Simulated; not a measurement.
# Germanene monolayer in a perpendicular field, part 2 of 3

Aim: how the germanene monolayer screens a field along its normal, and what the field does to its bands. A positive field points along +c.

Plane-wave DFT, RPBE-D3(BJ), built-in PAW.

So far. Step 2 (Relaxing the slab): The lattice constant a goes from 4.060 to 3.937 Å.

### 3. Atoms held, field 0

A sawtooth potential applies the field, turning back in the middle of the vacuum. With the dipole correction the typed value is the field outside the slab. The induced dipole is small, so the SCF threshold is tight.

The cell differs from the one that the last finished run ended in (c 25.180 → 18.704 Å).

input.yaml

```yaml
crystal:
  lattice:
    - [3.9371622769, 0.0, 0.0]
    - [-1.9685811385, 3.4096825507, 0.0]
    - [0.0, 0.0, 18.7041945175]
  atoms:
    - { symbol: Ge, position: [0.6666666667, 0.3333333333, 0.481175492] }
    - { symbol: Ge, position: [0.3333333333, 0.6666666667, 0.518824508] }
kpoints:
  mp_grid: { grid: [12, 12, 1] }
  band_path:
    path: [[0, 0, 0], [0.5, 0, 0], [0.33333333, 0.33333333, 0], [0, 0, 0]]
    npoints: 16
hamiltonian:
  xc: rpbe
  dispersion: d3bj
scf:
  occupations: { method: fermi_dirac, width: 0.05 }
  convergence: { dr2_threshold: 1.0e-10 }
efield:
  axis: 3
  dipole_correction: true
  ramp_position: 0.97
  ramp_width: 0.06
  amplitude: 0
output:
  dos: { projected: true, e_range: [-6, 5] }
  bader: true
  write_potential: true
  write_density: true
  volumetric_format: npy
  elf: true
```

Run with:

```console
$ dft run input.yaml --threads 2 --pin off --max-ram 3072MiB --backend cpu --events-out ev --progress --plain --runs-dir out
```

Numbers of over 12 decimals in the logs are rounded to 6 here.

Log:

```text
[...]
Crystal: 2 atoms, lattice volume = 251.094 Å³
Basis set: ecut = 420 eV, 4959 PW (Γ)
Bands: 18, of which v1, the nominal top of the filled ones, is band 14 counted from 1 (13 counted from 0)
Symmetry: 6 space group operations
k-points: 19 of 144 (time reversal used)
[...]
SCF iter   1: F=—  HF=-8602.584640 eV  |F-HF|=—  |Δ(HF+E_count)|=         —  Δρ=1.15e-3  dr2=2.94e-3  ethr=1.77e-3  p=0.000 e·Å  D=3.04e-14 V/Å  ΔV_dip=-0.00 eV  dr2_dipole=3.27e-9  V_vac-E_F(+/−)=4.36/4.36 eV  ⟨swp⟩=6.4  Hψ=1782  notcnv=0
efield: sawtooth ramp at fractional position 0.9700 (set: `efield.ramp_position`, or a place that a band, a saddle search or an elastic batch's reference lends), width 0.0600; the density the first Hamiltonian is built on has a dipole p = 0.000 e·Å; the dipole correction subtracts the counter field D = 3.04e-14 V/Å, which shifts the + side's vacuum level by -0.00 eV against the − side's; the planar-averaged density in the ramp window peaks in size at 9.1e-6 e/Å³
[...]
SCF iter   2: F=—  HF=-8602.583179 eV  |F-HF|=—  |Δ(HF+E_count)|=   1.46e-3  Δρ=8.15e-4  dr2=8.70e-4  ethr=1.05e-5  p=-0.000 e·Å  D=-2.42e-5 V/Å  ΔV_dip=0.00 eV  dr2_dipole=2.26e-8  V_vac-E_F(+/−)=4.36/4.36 eV  ⟨swp⟩=2.2  Hψ=840  notcnv=0
[...]
SCF iter   9: F=-8602.582079 eV  HF=-8602.582079 eV  |F-HF|=3.64e-12  |Δ(HF+E_count)|=  1.44e-10  Δρ=3.71e-8  dr2=4.64e-12  ethr=1.00e-12  p=0.000 e·Å  D=6.71e-8 V/Å  ΔV_dip=-0.00 eV  dr2_dipole=2.64e-13  V_vac-E_F(+/−)=4.35/4.35 eV  ⟨swp⟩=3.4  Hψ=815  notcnv=0
SCF 1 converged in 9 iterations: F = -8602.582079 eV  dr2 = 4.64e-12
[...]
NSCF: frozen V_eff on 49 k-points
efield: sawtooth ramp at fractional position 0.9700 (kept from the solve that this one continues, or follows in the run), width 0.0600; the density the first Hamiltonian is built on has a dipole p = 0.000 e·Å; the dipole correction subtracts the counter field D = 6.71e-8 V/Å, which shifts the + side's vacuum level by -0.00 eV against the − side's; the planar-averaged density in the ramp window peaks in size at 7.5e-6 e/Å³
WARN: The output density's exchange-correlation potential varies sharply where the density is thin. Do not read a vacuum level from v_tot or v_xc, or from such a field of the output density. On a cell that repeats whose density bears no net charge and no dipole along the vacuum's axis use v_es (v_loc + v_h of the components); under efield.dipole_correction with no amplitude use v_es + v_field, which holds any externa [...]
SCF converged after 9 iterations
Free energy (F): -8602.582079 eV
[...]
Internal energy: -8602.580110 eV  (E = F + TS)
E sigma→0 (E₀):  -8602.581095 eV
Entropy (-TS):   -0.001970 eV (-0.985 meV/atom)
Fermi energy:    -2.067625 eV
Dipole field:    D = -0.000001 V/Å  (p = -0.000001 e·Å, saw-weighted, corrected)
Work function:   Φ+ = 4.3463 eV   Φ− = 4.3463 eV
Levels:          The Fermi level and band energies are counted from a zero that moves with the ramp; work functions are not
[...]
--- Band table (eV; the first three rows and the last of 19) ---
  k-point 0: bands = [... 10 lower, -13.5684, -5.6426, -2.3467, -2.3467, -0.8745, 0.1351, 2.0085, 2.0628]
  k-point 1: bands = [... 10 lower, -13.4873, -5.6549, -3.2207, -2.5224, -0.0685, 0.1811, 1.9721, 2.1006]
  k-point 2: bands = [... 10 lower, -13.2458, -5.9139, -4.1760, -2.9223, 0.2470, 0.4205, 2.2743, 2.3793]
  k-point 18: bands = [... 10 lower, -10.3087, -10.3087, -5.9156, -2.0680, -2.0680, 2.3878, 4.6785, 4.6785]
--- Bader charges: 2 sites ---
  site symbol  charge [e]  shift [e]
     0     Ge      0.0000     0.0000
     1     Ge      0.0000     0.0000
  estimated error of the sums over rays = 2.0e-4 e
```

The job ended after 39 s (2 threads of Arm Neoverse N1, shared host; peak memory 0.44 GiB; 65 s of CPU time).

In the SCF lines HF is the Harris–Foulkes energy and dr2 the Hartree energy of the density residual, in eV; the loop may stop once dr2 is under the threshold and the program's other checks hold. Hψ counts applications of the Hamiltonian.

This step gave:

```
energy at zero smearing   : -8602.5811 eV
work function, upper face : 4.346 eV
dipole along the normal   : -7.62e-7 e·Å
```

Running mean over a fixed 2.8 Å (it still follows the layers) of the planar mean; the ramp of the sawtooth is left out. Electron's electrostatic potential energy less the Fermi level against z:

z (Å), electron's electrostatic potential energy less the Fermi level (eV) and a bar from the least value:
```
     2.78       4.35 ##############################
     3.07       4.35 ##############################
     3.51       4.35 ##############################
     3.80       4.35 ##############################
     4.24       4.35 ##############################
     4.53       4.35 ##############################
     4.97       4.34 ##############################
     5.26       4.34 ##############################
     5.55       4.33 ##############################
     5.99       4.28 ##############################
     6.28       4.21 ##############################
     6.72       3.92 #############################
     7.01       3.42 ###########################
     7.45       2.00 ######################
     7.74       0.61 ##################
     8.04      -0.97 #############
     8.48      -3.13 ######
     8.77      -4.14 ##
     9.21      -4.88 
     9.50      -4.88 
     9.94      -4.14 ##
    10.23      -3.13 ######
    10.67      -0.97 #############
    10.96       0.61 ##################
    11.25       2.00 ######################
    11.69       3.42 ###########################
    11.98       3.92 #############################
    12.42       4.21 ##############################
    12.71       4.28 ##############################
    13.15       4.33 ##############################
    13.44       4.34 ##############################
    13.74       4.34 ##############################
    14.17       4.35 ##############################
    14.47       4.35 ##############################
    14.90       4.35 ##############################
    15.20       4.35 ##############################
    15.64       4.35 ##############################
    15.93       4.35 ##############################
```

The density of states has structure finer than the step of the table below, so its rows give means over 0.2 eV, whole bins alone (the curve runs from -6 to 1.99 eV). Peaks (eV: height): -3.63: 1.38, -2.22: 4.03, -1.62: 2.33, 0.53: 1.10, 0.75: 2.46.

Density of states against energy, zero at the Fermi level; means over each step:

```csv
energy (eV),density of states (states/eV a cell)
-5.8,0.371
-5.6,0.354
-5.4,0.335
-5.2,0.310
-5.0,0.297
-4.8,0.288
-4.6,0.284
-4.4,0.288
-4.2,0.307
-4.0,0.298
-3.8,0.618
-3.6,0.892
-3.4,0.482
-3.2,0.547
-3.0,0.570
-2.8,0.601
-2.6,0.669
-2.4,0.824
-2.2,2.90
-2.0,1.99
-1.8,1.07
-1.6,2.14
-1.4,1.73
-1.2,1.84
-1.0,1.38
-0.8,1.04
-0.6,0.816
-0.4,0.479
-0.2,0.115
0.0,0.0303
0.2,0.125
0.4,0.250
0.6,0.782
0.8,1.52
1.0,0.940
1.2,0.822
1.4,0.778
1.6,0.762
1.8,0.791
```

Projected DOS per atom over height of the atomic layer and energy from the Fermi level. Layers: Ge Ge from below.

Ten even steps from '_' (0.03 states/eV) to '@' (1.20 states/eV), each cell a mean:
```
----
::::
----
====
....
____
....
----
****
####
++++
@@@@
::::
::::
....
----
....
....
____
....
....
....
```
Columns: height of the atomic layer (Å) from 9 to 9.70; rows upwards: energy from the Fermi level (eV) from -5.96 to 1.96.

Electronic bands along the path, in eV, zero at the Fermi level:

```csv
point,band 12,band 13,band 14,band 15,band 16,band 17,band 18
Γ,-3.57,-0.28,-0.28,1.19,2.20,4.08,4.13
halfway,-4.76,-2.24,-1.29,2.02,2.49,4.51,4.85
M,-7.42,-1.95,-1.19,0.69,1.92,5.48,6.34
halfway,-7.55,-3.13,-0.75,0.59,3.76,5.08,6.21
K,-8.24,-3.85,0.00,0.00,4.46,6.75,6.75
halfway,-5.18,-2.08,-2.03,2.13,3.88,4.02,5.11
Γ,-3.57,-0.28,-0.28,1.19,2.20,4.08,4.13
```

The electronic bands as a text plot (rows in eV, shown from -8.0 to 4.1 only):

```
    3.8 |****                      *                *************
    3.3 |                         *                    **
    2.8 |                        *                       ***
    2.3 |****************      **                   *************
    1.8 |  *       ***   ******                  ***         **
    1.3 |**           ***                      **              **
    0.8 |                ***********         **
    0.3 |                           ***** ***
   -0.2 |***                          ******                 ****
   -0.7 | ******                  ****      ***           ***  *
   -1.2 |   *   *****     ********             **      ***   **
   -1.7 |    **      *********                   ***  *   ***
   -2.2 |      *******        ***                  *******
   -2.7 |                        **              **
   -3.2 |                          **          **
   -3.7 |*******                     **********          ********
   -4.2 |       ***                                    **
   -4.7 |          *                                  *
   -5.2 |           *                               **
   -5.7 |            *                             *
   -6.2 |             ***                        **
   -6.7 |                *                     **
   -7.2 |                 ********           **
   -7.7 |                         ******  ***
         Γ                   M           K                      Γ
```

Valence density in the ca plane at fractional y = 0.333, with atoms of Ge within 0.2 Å of it. It is the smooth field of the valence electrons, not physical close to the nuclei.

Values in e/Å³, 5 rows by 16 columns, each cell a mean:
```
 0  0  0  0  0  0  0  1  0  0  0  0  0  0  0  0
 0  0  0  0  0  0  0 14  2  0  0  0  0  0  0  0
 0  0  0  0  0  0  0  1  0  0  0  0  0  0  0  0
 0  0  0  0  0  0  0  0  0  0  0  0  0  0  0  0
 0  0  0  0  0  0  0  0  0  0  0  0  0  0  0  0
```
Columns run along c (18.7 Å), rows up along a (3.9 Å). Atoms in or near the plane, at fractional coordinates: Ge at (0.48, 0.67).

Electrostatic potential energy in the ca plane at fractional y = 0.333, with atoms of Ge within 0.2 Å of it. With pseudopotentials it is smooth inside the atoms' cores, unlike the true potential.

Ten even steps from '0' (-20 eV) to '9' (2 eV), each cell a mean:
```
99999999999999999997535789999999999999999999
99999999999999999983000489999999999999999999
99999999999999999971000279999999999999999999
99999999999999999971000289999999999999999999
99999999999999999985101689999999999999999999
99999999999999999998766789999999999999999999
99999999999999999999877789999999999999999999
99999999999999999999876679999999999999999999
99999999999999999999877789999999999999999999
```
Columns run along c (18.7 Å; values clipped at the 3rd and 97th percentile), rows up along a (3.9 Å). Atoms in or near the plane, at fractional coordinates: Ge at (0.48, 0.67).

ELF in the ca plane at fractional y = 0.333, with atoms of Ge within 0.2 Å of it. It is the smooth field of the valence electrons, not physical close to the nuclei.

Values, 5 rows by 16 columns, each cell a mean:
```
0.00 0.00 0.00 0.00 0.00 0.07 0.49 0.45 0.47 0.23 0.02 0.00 0.00 0.00 0.00 0.00
0.00 0.00 0.00 0.00 0.00 0.14 0.58 0.16 0.24 0.16 0.02 0.00 0.00 0.00 0.00 0.00
0.00 0.00 0.00 0.00 0.00 0.08 0.51 0.43 0.45 0.22 0.02 0.00 0.00 0.00 0.00 0.00
0.00 0.00 0.00 0.00 0.00 0.01 0.16 0.44 0.52 0.36 0.04 0.00 0.00 0.00 0.00 0.00
0.00 0.00 0.00 0.00 0.00 0.01 0.14 0.41 0.52 0.36 0.05 0.00 0.00 0.00 0.00 0.00
```
Columns run along c (18.7 Å), rows up along a (3.9 Å). Atoms in or near the plane, at fractional coordinates: Ge at (0.48, 0.67).

The work function of the upper face is 4.35 eV.

### 4. Atoms held, field 0.1 V/Å

Changes to input.yaml since step 3:

```diff
@@ -24,6 +24,4 @@
   ramp_width: 0.06
-  amplitude: 0
+  amplitude: 0.1
 output:
-  dos: { projected: true, e_range: [-6, 5] }
-  bader: true
   write_potential: true
@@ -31,2 +29 @@
   volumetric_format: npy
-  elf: true
```

Log:

```text
[...]
Crystal: 2 atoms, lattice volume = 251.094 Å³
Basis set: ecut = 420 eV, 4959 PW (Γ)
Bands: 18, of which v1, the nominal top of the filled ones, is band 14 counted from 1 (13 counted from 0)
Symmetry: 6 space group operations
k-points: 19 of 144 (time reversal used)
[...]
--- Band table (eV; the first three rows and the last of 19) ---
  k-point 0: bands = [... 10 lower, -13.5690, -5.6433, -2.3474, -2.3474, -0.8755, 0.1287, 1.8456, 2.0621]
  k-point 1: bands = [... 10 lower, -13.4880, -5.6556, -3.2214, -2.5230, -0.0702, 0.1759, 1.9021, 2.0085]
  k-point 2: bands = [... 10 lower, -13.2465, -5.9146, -4.1767, -2.9230, 0.2428, 0.4193, 2.1126, 2.4271]
  k-point 18: bands = [... 10 lower, -10.3102, -10.3085, -5.9162, -2.0738, -2.0636, 2.3864, 4.6605, 4.6781]
[key lines of the parts left out:]
SCF converged after 10 iterations
Free energy (F): -8602.583362 eV
Fermi energy:    -2.068305 eV
Dipole field:    D = 0.018490 V/Å  (p = 0.025658 e·Å, saw-weighted, corrected)
```

Elapsed: 17 s, on 2 threads; peak memory 0.41 GiB.

The dipole is 0.0257 e·Å.

### 5. Single point, field -0.1 V/Å

Changes to input.yaml since step 4:

```diff
@@ -24,3 +24,3 @@
   ramp_width: 0.06
-  amplitude: 0.1
+  amplitude: -0.1
 output:
```

Log:

```text
[...]
Crystal: 2 atoms, lattice volume = 251.094 Å³
Basis set: ecut = 420 eV, 4959 PW (Γ)
Bands: 18, of which v1, the nominal top of the filled ones, is band 14 counted from 1 (13 counted from 0)
Symmetry: 6 space group operations
k-points: 19 of 144 (time reversal used)
[...]
--- Band table (eV; the first three rows and the last of 19) ---
  k-point 0: bands = [... 10 lower, -13.5690, -5.6433, -2.3474, -2.3474, -0.8755, 0.1287, 1.8456, 2.0621]
  k-point 1: bands = [... 10 lower, -13.4880, -5.6556, -3.2214, -2.5230, -0.0702, 0.1759, 1.9021, 2.0085]
  k-point 2: bands = [... 10 lower, -13.2465, -5.9146, -4.1767, -2.9230, 0.2428, 0.4193, 2.1126, 2.4271]
  k-point 18: bands = [... 10 lower, -10.3102, -10.3085, -5.9162, -2.0738, -2.0636, 2.3864, 4.6605, 4.6781]
[key lines of the parts left out:]
SCF converged after 10 iterations
Free energy (F): -8602.583362 eV
Fermi energy:    -2.068305 eV
Dipole field:    D = -0.018490 V/Å  (p = -0.025658 e·Å, saw-weighted, corrected)
```

The job ended after 18 s (2 threads; peak memory 0.41 GiB).

The dipole is -0.0257 e·Å.

### 6. Atoms held, field 0.5 V/Å

Changes to input.yaml since step 5:

```diff
@@ -24,3 +24,3 @@
   ramp_width: 0.06
-  amplitude: -0.1
+  amplitude: 0.5
 output:
```

Log:

```text
[...]
Crystal: 2 atoms, lattice volume = 251.094 Å³
Basis set: ecut = 420 eV, 4959 PW (Γ)
Bands: 18, of which v1, the nominal top of the filled ones, is band 14 counted from 1 (13 counted from 0)
Symmetry: 6 space group operations
k-points: 19 of 144 (time reversal used)
[...]
--- Band table (eV; the first three rows and the last of 19) ---
  k-point 0: bands = [... 10 lower, -13.5857, -5.6605, -2.3642, -2.3642, -0.9012, -0.0809, 0.7124, 2.0457]
  k-point 1: bands = [... 10 lower, -13.5046, -5.6727, -3.2388, -2.5398, -0.1421, 0.0297, 0.7799, 1.9522]
  k-point 2: bands = [... 10 lower, -13.2632, -5.9314, -4.1944, -2.9398, 0.1037, 0.3888, 0.9759, 2.2306]
  k-point 18: bands = [... 10 lower, -10.3304, -10.3216, -5.9328, -2.1107, -2.0597, 2.3514, 4.2908, 4.3841]
[key lines of the parts left out:]
SCF converged after 10 iterations
Free energy (F): -8602.614188 eV
Fermi energy:    -2.084731 eV
Dipole field:    D = 0.092678 V/Å  (p = 0.128603 e·Å, saw-weighted, corrected)
```

Wall time 19 s (2 threads); peak memory 0.41 GiB; 30 s of CPU time.

The dipole is 0.129 e·Å, and the gap 0.051 eV.

### 7. Atoms held, field -0.3 V/Å

Changes to input.yaml since step 6:

```diff
@@ -24,4 +24,6 @@
   ramp_width: 0.06
-  amplitude: 0.5
+  amplitude: -0.3
 output:
+  dos: { projected: true, e_range: [-6, 5] }
+  bader: true
   write_potential: true
@@ -29 +31,2 @@
   volumetric_format: npy
+  elf: true
```

Log:

```text
[...]
Crystal: 2 atoms, lattice volume = 251.094 Å³
Basis set: ecut = 420 eV, 4959 PW (Γ)
Bands: 18, of which v1, the nominal top of the filled ones, is band 14 counted from 1 (13 counted from 0)
Symmetry: 6 space group operations
k-points: 19 of 144 (time reversal used)
[...]
k-point 1: bands = [... 10 lower, -13.4935, -5.6613, -3.2271, -2.5286, -0.0856, 0.1303, 1.2604, 1.9775]
  k-point 2: bands = [... 10 lower, -13.2520, -5.9202, -4.1826, -2.9286, 0.2051, 0.4095, 1.4806, 2.3572]
  k-point 18: bands = [... 10 lower, -10.3175, -10.3122, -5.9217, -2.0894, -2.0588, 2.3750, 4.5475, 4.6135]
--- Bader charges: 2 sites ---
  site symbol  charge [e]  shift [e]
     0     Ge      0.0188     0.0000
     1     Ge     -0.0188     0.0000
  estimated error of the sums over rays = 2.0e-4 e
[key lines of the parts left out:]
SCF converged after 10 iterations
Free energy (F): -8602.593630 eV
Fermi energy:    -2.073734 eV
Dipole field:    D = -0.055515 V/Å  (p = -0.077035 e·Å, saw-weighted, corrected)
```

Wall time 38 s (2 threads); peak memory 0.42 GiB.

The dipole is -0.0770 e·Å, and the gap 0.031 eV.

### 8. Response, atoms held

This step: plane-wave DFT, RPBE-D3(BJ), built-in PAW; response to a field along the normal, atoms held.

The dipoles give the slope, and the difference of two potentials shows where the field is screened.

This step gave:

```
equivalent conductor thickness p/(ε₀AE) : 3.458 Å
distance between the outer atoms        : 0.7042 Å
```

Dipole of the cell against applied field:

```csv
applied field (V/Å),dipole of the cell (e·Å)
-0.300,-0.0770
-0.100,-0.0257
0.000,-7.6e-7
0.100,0.0257
0.500,0.129
```

(Continued in part 3 of 3.)

[Logs are printed without paths, hosts, clocks, repeated set-up lines and the standing remarks that a program may print on its own settings, such as how far it seeks lower states.]

[Hosts, paths, dates, database ids (printed as entryN), source tags and the programs' standing remarks are cut or masked in the printed files.]

[Maps of the electrostatic potential energy from the program leave out the sawtooth potential of an applied field or a dipole correction, so their vacuum need not be flat; planar profiles and work functions include it.]
